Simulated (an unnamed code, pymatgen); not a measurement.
# From a powder pattern to the unit cell

A single-phase powder gives the lines below with neutrons of λ = 1.225 Å. Its formula is TiClF.

Calculated pattern (pymatgen): kinematic powder neutron diffraction, constant wavelength, bound coherent scattering lengths of natural elements, Lorentz factor 1/(sin² θ cos θ), nuclear scattering alone, no thermal factor. Listed are lines of intensity 1 or more between 5° and 60°.

```csv
2θ (°),I
23.580,100.0
25.140,53.9
27.757,11.5
32.485,50.3
33.664,3.2
33.737,2.1
35.713,31.0
40.595,12.9
40.657,9.7
42.535,1.3
44.918,15.3
46.713,8.8
48.402,12.5
51.346,48.3
51.604,5.1
52.165,57.4
53.627,7.1
53.777,41.0
56.762,1.6
57.288,2.6
57.336,3.3
```

Find the lattice, the cell and the symmetry.

The lines index on tetragonal axes, where 1/d² = (h² + k²)/a² + l²/c². Least squares over the listed lines gives 1/a² = 0.097255 and 1/c² = 0.014028 Å⁻².

| 2θ (°) | 1/d² obs | hkl | 1/d² calc |
| --- | --- | --- | --- |
| 23.580 | 0.11128 | 101 | 0.11128 |
| 25.140 | 0.12625 | 003 | 0.12625 |
| 27.757 | 0.15336 | 102 | 0.15337 |
| 32.485 | 0.20854 | 111 | 0.20854 |
| 33.664 | 0.22350 | 103 | 0.22351 |
| 33.737 | 0.22445 | 004 | 0.22445 |
| 35.713 | 0.25063 | 112 | 0.25062 |
| 40.595 | 0.32076 | 113 | 0.32076 |
| 40.657 | 0.32170 | 104 | 0.32170 |
| 42.535 | 0.35070 | 005 | 0.35070 |
| 44.918 | 0.38901 | 200 | 0.38902 |
| 46.713 | 0.41895 | 114 | 0.41895 |
| 48.402 | 0.44795 | 105 | 0.44795 |
| 51.346 | 0.50030 | 211 | 0.50030 |
| 51.604 | 0.50500 | 006 | 0.50500 |
| 52.165 | 0.51527 | 203 | 0.51527 |
| 53.627 | 0.54239 | 212 | 0.54238 |
| 53.777 | 0.54520 | 115 | 0.54520 |
| 56.762 | 0.60226 | 106 | 0.60226 |
| 57.288 | 0.61252 | 213 | 0.61252 |
| 57.336 | 0.61346 | 204 | 0.61346 |

Cell: a = 3.2066 Å, c = 8.4432 Å; volume 86.8 Å³.

In the true structure no condition holds for general hkl: the lattice is primitive. Further conditions: hk0: h+k=2n (conditions on zones mark glide planes, those on rows screw axes). Absences alone leave P4/n and P4/nmm; intensities must choose among them.

In the model, 2 formula units of TiClF fill the cell, 14.5 Å³ a site, density 3.91 g/cm³.

The structure behind the pattern is TiClF in P4/nmm (no. 129, origin choice 1):

```
site  atom    x    y       z
  2c    Ti  1/2    0  0.8238
  2c    Cl  1/2    0  0.3202
  2a     F  1/2  1/2       0
```

The structure is made up (other elements in a known structure type) and was relaxed with DFT (PBEsol) in that symmetry; it need not be stable.

Run times and hardware (TiClF), all on 4 threads of Arm Neoverse V1, shared host:

| program | run | level | atoms | k-mesh | cutoff | wall time |
| --- | --- | --- | --- | --- | --- | --- |
| pymatgen | neutron powder pattern | – | – | – | – | 1.4 s |
| unnamed code | cell relaxation | PBEsol | 6 | 7×7×4 | 420 eV | 26 s |

[Logs are printed without paths, hosts, clocks, repeated set-up lines and the standing remarks that a program may print on its own settings, such as how far it seeks lower states.]

[A formula made up here can match a known compound.]
